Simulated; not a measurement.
The compound is RuF2 (1T sheet).

The cell holds 3 atoms: 1 Ru and 2 F. Its edges and angles: a = 3.179 Å, b = 3.179 Å, c = 28.981 Å, α = 90.0°, β = 90.0°, γ = 120.0°. Vacuum lies along c.

```
Ru F
1.0
     0.00000    2.24805    2.24805
     2.24805   -2.24805    0.00000
    16.73236   16.73236  -16.73236
Ru F
1 2
Direct
  0.00000 0.00000 0.32074
  0.33333 0.66667 0.35329
  0.66667 0.33333 0.28818
```

The structure was relaxed with LDA. The structure was generated from a model, not taken from a measurement. The runs that relaxed it are not among those shown. The program's search for lower electronic states was switched off, so nothing shows that the state found is the lowest. PAW set soft_2, made with PBE.

A constrained-RPA run (non-magnetic LDA; Ru t2g + anion p, bands v9 to v1, 6×6×1 mesh, medium accuracy) builds 9 functions on bands 9.3 eV wide, with 18.0 electrons in the window. The bare on-site interaction is 15.7 eV and the bare J 0.64 eV.

Question: What U and J survive the screening?

On the Ru t2g shell, U = 4.95 eV (31 % of the bare value), U′ = 4.01 eV, J = 0.44 eV.

The parent state is non-magnetic and the interaction static (zero frequency); U depends on the window and the orbitals, so it belongs to this model alone. A window that holds the anion p bands defines a model with explicit ligands; its U belongs to that model and is not the U of DFT+U.

Cost of the run (SCF and constrained RPA, LDA, RuF2, 3 atoms, k-mesh 12×12×1, cutoff 420 eV, screening k-mesh 6×6×1): 5 min of wall time on 4 threads of Arm Neoverse V1, shared host.

[Paths, hosts, dates, memory and timing lines, banners, echoed tables and standing remarks are left out of the program output.]

[Logs are printed without paths, hosts, clocks, repeated set-up lines and the standing remarks that a program may print on its own settings, such as how far it seeks lower states.]

[Runs of the session that timed out or met a known fault of the program may be left out.]

[Hosts, paths, dates, database ids (printed as entryN), source tags and the programs' standing remarks are cut or masked in the printed files.]
